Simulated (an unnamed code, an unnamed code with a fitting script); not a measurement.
# Mesh, cutoff and frequencies in RPA: CdS (Greenockite), part 2 of 3

How far must mesh and response cutoff go for RPA on CdS (Greenockite)?

unnamed code; EXX+RPA on LDA, plane waves, norm-conserving pseudopotentials.

So far. Step 7 (Response cutoff, 3×3×2 mesh, cutoffs to 240 eV, 890 …): Extrapolated from these cutoffs, the correlation energy is -19.76 eV per atom (fit error 0.20); such a limit moves with the range of cutoffs.

The database entry behind the starting cell differs from later determinations by our own check (about 0.35 % long), so it need not match the best structure at ambient conditions.

In doubt: RPA on norm-conserving files with a d shell is listed as unsure, so the values of those runs are not to be relied on.

## Step 8: Bands, 3×3×2 mesh, cutoffs to 160 eV, 41 empty bands

input.yaml reads:

```yaml
crystal:
  lattice:
    - [4.15, 0.0, 0.0]
    - [-2.075, 3.59400543, 0.0]
    - [0.0, 0.0, 6.737]
  atoms:
    - { symbol: Cd, position: [0.33333333, 0.66666667, 0.0] }
    - { symbol: Cd, position: [0.66666667, 0.33333333, 0.5] }
    - { symbol: S, position: [0.33333333, 0.66666667, 0.375] }
    - { symbol: S, position: [0.66666667, 0.33333333, 0.875] }
kpoints:
  mp_grid: { grid: [3, 3, 2] }
hamiltonian:
  xc: lda
  pseudopotentials: { kind: nc, xc_functional: pbe }
scf:
  occupations: { method: fixed }
  convergence: { dr2_threshold: 1.0e-09 }
output:
  rpa_energy:
    ecut_chi_ladder: [96, 112, 128, 144, 160]
    long_wavelength: optical_limit
    n_empty_bands: 41
basis:
  ecutwfc: 1071.0
  xc_grid: 3
```

The run is started by

```
dft run input.yaml --threads 8 --pin off --max-ram 18432MiB --backend cpu --events-out ev --progress --plain --runs-dir out
```

The program printed:

```text
[...]
Crystal: 4 atoms, lattice volume = 100.483 Å³
Basis set: ecut = 1071 eV, 7979 PW (Γ), exchange–correlation on 135×135×216 points (27 copies of the dense FFT grid, shifted against one another)
Bands: 32, of which v1, the nominal top of the filled ones, is band 26 counted from 1 (25 counted from 0)
Symmetry: 12 space group operations
[...]
k-points: 6 of 18
[...]
( 0.0000,  0.3333,  0.0000)    0.58275     0.059790           0.049100   0.030630
    ( 0.0000,  0.3333,  0.5000)    0.74636     0.091122           0.073321   0.049331
    ( 0.3333,  0.3333,  0.0000)    1.00935     0.145499           0.112532   0.085525
    ( 0.3333,  0.3333,  0.5000)    1.11186     0.167584           0.126941   0.101705
  core–valence xc dropped  : E_EXX =     -9535.042951 eV   E_EXX+RPA =     -9606.748204 eV
  core–valence xc semilocal: E_EXX =    -10072.911150 eV   E_EXX+RPA =    -10144.616403 eV
[key lines of the parts left out:]
SCF converged after 10 iterations
Free energy (F): -10120.343676 eV
Fermi energy:    6.643639 eV
```

Run time: 21 s. Hardware: 8 threads of Arm Neoverse V2, shared host; peak memory 0.99 GiB; 2.6 min of CPU time.

Numbers from this step:

| Property | Result |
| --- | --- |
| exact exchange energy | -888.9794 eV |
| RPA correlation energy | -71.7053 eV |

Extrapolated from these cutoffs, the correlation energy is -17.93 eV per atom (fit error 0.22); such a limit moves with the range of cutoffs.

## Step 9: Bands, 3×3×2 mesh, cutoffs to 160 eV, 43 empty bands, volume +5 %

input.yaml, as its differences from that of step 8:

```diff
@@ -2,5 +2,5 @@
   lattice:
-    - [4.15, 0.0, 0.0]
-    - [-2.075, 3.59400543, 0.0]
-    - [0.0, 0.0, 6.737]
+    - [4.2180448808, 0.0, 0.0]
+    - [-2.1090224404, 3.6529340254, 0.0]
+    - [0.0, 0.0, 6.8474622559]
   atoms:
@@ -22,3 +22,3 @@
     long_wavelength: optical_limit
-    n_empty_bands: 41
+    n_empty_bands: 43
 basis:
```

The program printed:

```text
[...]
Crystal: 4 atoms, lattice volume = 105.507 Å³
Basis set: ecut = 1071 eV, 8389 PW (Γ), exchange–correlation on 144×144×225 points (27 copies of the dense FFT grid, shifted against one another)
Bands: 32, of which v1, the nominal top of the filled ones, is band 26 counted from 1 (25 counted from 0)
Symmetry: 12 space group operations
[...]
k-points: 6 of 18
[...]
( 0.0000,  0.3333,  0.0000)    0.57335     0.058889           0.048628   0.030153
    ( 0.0000,  0.3333,  0.5000)    0.73432     0.089750           0.072721   0.048562
    ( 0.3333,  0.3333,  0.0000)    0.99306     0.143373           0.111780   0.084193
    ( 0.3333,  0.3333,  0.5000)    1.09392     0.165122           0.126246   0.100114
  core–valence xc dropped  : E_EXX =     -9535.162617 eV   E_EXX+RPA =     -9606.723904 eV
  core–valence xc semilocal: E_EXX =    -10072.983804 eV   E_EXX+RPA =    -10144.545091 eV
[key lines of the parts left out:]
SCF converged after 10 iterations
Free energy (F): -10120.225982 eV
Fermi energy:    5.975681 eV
```

The job ended after 23 s (8 threads; peak memory 1.1 GiB; 2.8 min of CPU time).

Numbers from this step:

- exact exchange energy: -887.9284 eV
- RPA correlation energy: -71.5613 eV

Extrapolated from these cutoffs, the correlation energy is -17.89 eV per atom (fit error 0.22); such a limit moves with the range of cutoffs.

## Step 10: Bands, 3×3×2 mesh, cutoffs to 160 eV, 139 empty bands

input.yaml, as its differences from that of step 9:

```diff
@@ -2,5 +2,5 @@
   lattice:
-    - [4.2180448808, 0.0, 0.0]
-    - [-2.1090224404, 3.6529340254, 0.0]
-    - [0.0, 0.0, 6.8474622559]
+    - [4.15, 0.0, 0.0]
+    - [-2.075, 3.59400543, 0.0]
+    - [0.0, 0.0, 6.737]
   atoms:
@@ -22,3 +22,3 @@
     long_wavelength: optical_limit
-    n_empty_bands: 43
+    n_empty_bands: 139
 basis:
```

The program printed:

```text
[...]
Crystal: 4 atoms, lattice volume = 100.483 Å³
Basis set: ecut = 1071 eV, 7979 PW (Γ), exchange–correlation on 135×135×216 points (27 copies of the dense FFT grid, shifted against one another)
Bands: 32, of which v1, the nominal top of the filled ones, is band 26 counted from 1 (25 counted from 0)
Symmetry: 12 space group operations
[...]
k-points: 6 of 18
[...]
( 0.0000,  0.3333,  0.0000)    0.58275     0.059790           0.058229   0.030698
    ( 0.0000,  0.3333,  0.5000)    0.74636     0.091122           0.088442   0.049436
    ( 0.3333,  0.3333,  0.0000)    1.00935     0.145499           0.140051   0.085706
    ( 0.3333,  0.3333,  0.5000)    1.11186     0.167584           0.160693   0.101917
  core–valence xc dropped  : E_EXX =     -9535.042951 eV   E_EXX+RPA =     -9606.357243 eV
  core–valence xc semilocal: E_EXX =    -10072.911150 eV   E_EXX+RPA =    -10144.225442 eV
[key lines of the parts left out:]
SCF converged after 10 iterations
Free energy (F): -10120.343676 eV
Fermi energy:    6.643639 eV
```

Run time: 36 s. Hardware: 8 threads; peak memory 2.1 GiB; 4.5 min of CPU time.

This step gave:

- exact exchange energy: -888.9794 eV
- RPA correlation energy: -71.3143 eV

Extrapolated from these cutoffs, the correlation energy is -17.83 eV per atom (fit error 0.23); such a limit moves with the range of cutoffs.

## Step 11: Bands, 3×3×2 mesh, cutoffs to 160 eV, 146 empty bands, volume +5 %

input.yaml, as its differences from that of step 10:

```diff
@@ -2,5 +2,5 @@
   lattice:
-    - [4.15, 0.0, 0.0]
-    - [-2.075, 3.59400543, 0.0]
-    - [0.0, 0.0, 6.737]
+    - [4.2180448808, 0.0, 0.0]
+    - [-2.1090224404, 3.6529340254, 0.0]
+    - [0.0, 0.0, 6.8474622559]
   atoms:
@@ -22,3 +22,3 @@
     long_wavelength: optical_limit
-    n_empty_bands: 139
+    n_empty_bands: 146
 basis:
```

The program printed:

```text
[...]
Crystal: 4 atoms, lattice volume = 105.507 Å³
Basis set: ecut = 1071 eV, 8389 PW (Γ), exchange–correlation on 144×144×225 points (27 copies of the dense FFT grid, shifted against one another)
Bands: 32, of which v1, the nominal top of the filled ones, is band 26 counted from 1 (25 counted from 0)
Symmetry: 12 space group operations
[...]
k-points: 6 of 18
[...]
( 0.0000,  0.3333,  0.0000)    0.57335     0.058889           0.057411   0.030221
    ( 0.0000,  0.3333,  0.5000)    0.73432     0.089750           0.087212   0.048668
    ( 0.3333,  0.3333,  0.0000)    0.99306     0.143373           0.138230   0.084375
    ( 0.3333,  0.3333,  0.5000)    1.09392     0.165122           0.158619   0.100327
  core–valence xc dropped  : E_EXX =     -9535.162617 eV   E_EXX+RPA =     -9606.323860 eV
  core–valence xc semilocal: E_EXX =    -10072.983804 eV   E_EXX+RPA =    -10144.145047 eV
[key lines of the parts left out:]
SCF converged after 10 iterations
Free energy (F): -10120.225982 eV
Fermi energy:    5.975681 eV
```

Wall time 40 s (8 threads); peak memory 2.3 GiB; 4.9 min of CPU time.

Numbers from this step:

- exact exchange energy: -887.9284 eV
- RPA correlation energy: -71.1612 eV

Extrapolated from these cutoffs, the correlation energy is -17.79 eV per atom (fit error 0.23); such a limit moves with the range of cutoffs.

## Step 12: k mesh, 2×2×1 mesh, cutoffs to 160 eV, 461 empty bands

input.yaml, the sections that differ from step 11:

```yaml
crystal:
  lattice:
    - [4.15, 0.0, 0.0]
    - [-2.075, 3.59400543, 0.0]
    - [0.0, 0.0, 6.737]
  atoms:
    - { symbol: Cd, position: [0.33333333, 0.66666667, 0.0] }
    - { symbol: Cd, position: [0.66666667, 0.33333333, 0.5] }
    - { symbol: S, position: [0.33333333, 0.66666667, 0.375] }
    - { symbol: S, position: [0.66666667, 0.33333333, 0.875] }
kpoints:
  mp_grid: { grid: [2, 2, 1] }
output:
  rpa_energy:
    ecut_chi_ladder: [96, 112, 128, 144, 160]
    long_wavelength: optical_limit
    n_empty_bands: 461
# hamiltonian, scf, basis: as in step 11
```

The program printed:

```text
[...]
Crystal: 4 atoms, lattice volume = 100.483 Å³
Basis set: ecut = 1071 eV, 7979 PW (Γ), exchange–correlation on 135×135×216 points (27 copies of the dense FFT grid, shifted against one another)
Bands: 32, of which v1, the nominal top of the filled ones, is band 26 counted from 1 (25 counted from 0)
Symmetry: 12 space group operations
[...]
k-points: 2 of 4
[...]
144.00      406.8            147.02        -60.441843
                  160.00      460.8            159.76        -62.309183
  E_c(E_cut→∞)            =       -72.405425 ± 0.853510 eV  (E_cut^-3/2 fit over 5 rungs)
[...]
( 0.0000,  0.5000,  0.0000)    0.87412     0.114759           0.114236   0.065239
  core–valence xc dropped  : E_EXX =     -9534.910589 eV   E_EXX+RPA =     -9607.316014 eV
  core–valence xc semilocal: E_EXX =    -10072.769687 eV   E_EXX+RPA =    -10145.175112 eV
[key lines of the parts left out:]
SCF converged after 10 iterations
Free energy (F): -10119.685948 eV
Fermi energy:    6.742795 eV
```

Run time: 14 s. Hardware: 8 threads; peak memory 1.7 GiB.

This step gave:

| Property | Result |
| --- | --- |
| exact exchange energy | -889.8302 eV |
| RPA correlation energy | -72.4054 eV |

Extrapolated from these cutoffs, the correlation energy is -18.10 eV per atom (fit error 0.21); such a limit moves with the range of cutoffs.

## Step 13: k mesh, 2×2×1 mesh, cutoffs to 160 eV, 484 empty bands, volume +5 %

input.yaml, as its differences from that of step 12:

```diff
@@ -2,5 +2,5 @@
   lattice:
-    - [4.15, 0.0, 0.0]
-    - [-2.075, 3.59400543, 0.0]
-    - [0.0, 0.0, 6.737]
+    - [4.2180448808, 0.0, 0.0]
+    - [-2.1090224404, 3.6529340254, 0.0]
+    - [0.0, 0.0, 6.8474622559]
   atoms:
@@ -22,3 +22,3 @@
     long_wavelength: optical_limit
-    n_empty_bands: 461
+    n_empty_bands: 484
 basis:
```

The program printed:

```text
[...]
Crystal: 4 atoms, lattice volume = 105.507 Å³
Basis set: ecut = 1071 eV, 8389 PW (Γ), exchange–correlation on 144×144×225 points (27 copies of the dense FFT grid, shifted against one another)
Bands: 32, of which v1, the nominal top of the filled ones, is band 26 counted from 1 (25 counted from 0)
Symmetry: 12 space group operations
[...]
k-points: 2 of 4
[...]
144.00      418.8            145.10        -60.017373
                  160.00      482.2            159.42        -62.122224
  E_c(E_cut→∞)            =       -71.860149 ± 0.914209 eV  (E_cut^-3/2 fit over 5 rungs)
[...]
( 0.0000,  0.5000,  0.0000)    0.86002     0.113023           0.112528   0.064217
  core–valence xc dropped  : E_EXX =     -9535.043509 eV   E_EXX+RPA =     -9606.903658 eV
  core–valence xc semilocal: E_EXX =    -10072.855245 eV   E_EXX+RPA =    -10144.715393 eV
[key lines of the parts left out:]
SCF converged after 10 iterations
Free energy (F): -10119.580051 eV
Fermi energy:    6.077472 eV
```

Elapsed: 16 s, on 8 threads; peak memory 1.9 GiB; 98 s of CPU time.

This step gave:

| Quantity | Value |
| --- | --- |
| exact exchange energy | -888.7910 eV |
| RPA correlation energy | -71.8601 eV |

Extrapolated from these cutoffs, the correlation energy is -17.97 eV per atom (fit error 0.23); such a limit moves with the range of cutoffs.

## Step 14: k mesh, 4×4×2 mesh, cutoffs to 160 eV, 461 empty bands

input.yaml, the sections that differ from step 13:

```yaml
crystal:
  lattice:
    - [4.15, 0.0, 0.0]
    - [-2.075, 3.59400543, 0.0]
    - [0.0, 0.0, 6.737]
  atoms:
    - { symbol: Cd, position: [0.33333333, 0.66666667, 0.0] }
    - { symbol: Cd, position: [0.66666667, 0.33333333, 0.5] }
    - { symbol: S, position: [0.33333333, 0.66666667, 0.375] }
    - { symbol: S, position: [0.66666667, 0.33333333, 0.875] }
kpoints:
  mp_grid: { grid: [4, 4, 2] }
output:
  rpa_energy:
    ecut_chi_ladder: [96, 112, 128, 144, 160]
    long_wavelength: optical_limit
    n_empty_bands: 461
# hamiltonian, scf, basis: as in step 13
```

The program printed:

```text
[...]
Crystal: 4 atoms, lattice volume = 100.483 Å³
Basis set: ecut = 1071 eV, 7979 PW (Γ), exchange–correlation on 135×135×216 points (27 copies of the dense FFT grid, shifted against one another)
Bands: 32, of which v1, the nominal top of the filled ones, is band 26 counted from 1 (25 counted from 0)
Symmetry: 12 space group operations
[...]
k-points: 8 of 32
[...]
( 0.0000,  0.2500,  0.5000)    0.63912     0.071128           0.070866   0.036960
    ( 0.2500,  0.2500,  0.0000)    0.75701     0.093451           0.093072   0.050642
    ( 0.0000,  0.5000,  0.0000)    0.87412     0.116408           0.115885   0.065663
    ( 0.2500,  0.2500,  0.5000)    0.88911     0.120642           0.120099   0.068474
  core–valence xc dropped  : E_EXX =     -9535.072919 eV   E_EXX+RPA =     -9606.255202 eV
  core–valence xc semilocal: E_EXX =    -10072.941132 eV   E_EXX+RPA =    -10144.123415 eV
[key lines of the parts left out:]
SCF converged after 10 iterations
Free energy (F): -10120.483581 eV
Fermi energy:    6.609540 eV
```

Run time: 3.2 min. Hardware: 8 threads; peak memory 8.3 GiB; 24 min of CPU time.

This step gave:

```
exact exchange energy  : -888.7236 eV
RPA correlation energy : -71.1823 eV
```

Extrapolated from these cutoffs, the correlation energy is -17.80 eV per atom (fit error 0.23); such a limit moves with the range of cutoffs.

## Step 15: k mesh, 4×4×2 mesh, cutoffs to 160 eV, 484 empty bands, volume +5 %

input.yaml, as its differences from that of step 14:

```diff
@@ -2,5 +2,5 @@
   lattice:
-    - [4.15, 0.0, 0.0]
-    - [-2.075, 3.59400543, 0.0]
-    - [0.0, 0.0, 6.737]
+    - [4.2180448808, 0.0, 0.0]
+    - [-2.1090224404, 3.6529340254, 0.0]
+    - [0.0, 0.0, 6.8474622559]
   atoms:
@@ -22,3 +22,3 @@
     long_wavelength: optical_limit
-    n_empty_bands: 461
+    n_empty_bands: 484
 basis:
```

The program printed:

```text
[...]
Crystal: 4 atoms, lattice volume = 105.507 Å³
Basis set: ecut = 1071 eV, 8389 PW (Γ), exchange–correlation on 144×144×225 points (27 copies of the dense FFT grid, shifted against one another)
Bands: 32, of which v1, the nominal top of the filled ones, is band 26 counted from 1 (25 counted from 0)
Symmetry: 12 space group operations
[...]
k-points: 8 of 32
[...]
( 0.0000,  0.2500,  0.5000)    0.62881     0.070045           0.069792   0.036385
    ( 0.2500,  0.2500,  0.0000)    0.74480     0.092049           0.091684   0.049854
    ( 0.0000,  0.5000,  0.0000)    0.86002     0.114662           0.114161   0.064639
    ( 0.2500,  0.2500,  0.5000)    0.87477     0.118836           0.118315   0.067408
  core–valence xc dropped  : E_EXX =     -9535.185673 eV   E_EXX+RPA =     -9606.276079 eV
  core–valence xc semilocal: E_EXX =    -10073.007431 eV   E_EXX+RPA =    -10144.097838 eV
[key lines of the parts left out:]
SCF converged after 9 iterations
Free energy (F): -10120.357411 eV
Fermi energy:    5.941783 eV
```

Elapsed: 3.7 min, on 8 threads; peak memory 9.1 GiB.

This step gave:

```
exact exchange energy  : -887.6785 eV
RPA correlation energy : -71.0904 eV
```

Extrapolated from these cutoffs, the correlation energy is -17.77 eV per atom (fit error 0.23); such a limit moves with the range of cutoffs.

## Step 16: Long-wave term, 3×3×2 mesh, cutoffs to 160 eV, 461 empty bands

input.yaml, the sections that differ from step 15:

```yaml
crystal:
  lattice:
    - [4.15, 0.0, 0.0]
    - [-2.075, 3.59400543, 0.0]
    - [0.0, 0.0, 6.737]
  atoms:
    - { symbol: Cd, position: [0.33333333, 0.66666667, 0.0] }
    - { symbol: Cd, position: [0.66666667, 0.33333333, 0.5] }
    - { symbol: S, position: [0.33333333, 0.66666667, 0.375] }
    - { symbol: S, position: [0.66666667, 0.33333333, 0.875] }
kpoints:
  mp_grid: { grid: [3, 3, 2] }
output:
  rpa_energy:
    ecut_chi_ladder: [96, 112, 128, 144, 160]
    long_wavelength: neglected
    n_empty_bands: 461
# hamiltonian, scf, basis: as in step 15
```

The program printed:

```text
[...]
Crystal: 4 atoms, lattice volume = 100.483 Å³
Basis set: ecut = 1071 eV, 7979 PW (Γ), exchange–correlation on 135×135×216 points (27 copies of the dense FFT grid, shifted against one another)
Bands: 32, of which v1, the nominal top of the filled ones, is band 26 counted from 1 (25 counted from 0)
Symmetry: 12 space group operations
[...]
k-points: 6 of 18
[...]
( 0.0000,  0.3333,  0.0000)    0.58275     0.059790           0.059574   0.030703
    ( 0.0000,  0.3333,  0.5000)    0.74636     0.091122           0.090754   0.049444
    ( 0.3333,  0.3333,  0.0000)    1.00935     0.145499           0.144770   0.085720
    ( 0.3333,  0.3333,  0.5000)    1.11186     0.167584           0.166668   0.101933
  core–valence xc dropped  : E_EXX =     -9535.577448 eV   E_EXX+RPA =     -9606.423034 eV
  core–valence xc semilocal: E_EXX =    -10073.445647 eV   E_EXX+RPA =    -10144.291233 eV
[key lines of the parts left out:]
SCF converged after 10 iterations
Free energy (F): -10120.343676 eV
Fermi energy:    6.643639 eV
```

It took 1.8 min on 8 threads; peak memory 7.3 GiB; 13 min of CPU time.

Numbers from this step:

* exact exchange energy: -889.5139 eV
* RPA correlation energy: -70.8456 eV

Extrapolated from these cutoffs, the correlation energy is -17.71 eV per atom (fit error 0.23); such a limit moves with the range of cutoffs.

[end of part 2 of 3]

[Paths, hosts, dates, memory and timing lines, banners, echoed tables and standing remarks are left out of the program output.]

[Logs are printed without paths, hosts, clocks, repeated set-up lines and the standing remarks that a program may print on its own settings, such as how far it seeks lower states.]

[Runs of the session that timed out or met a known fault of the program may be left out.]

[Hosts, paths, dates, database ids (printed as entryN), source tags and the programs' standing remarks are cut or masked in the printed files.]
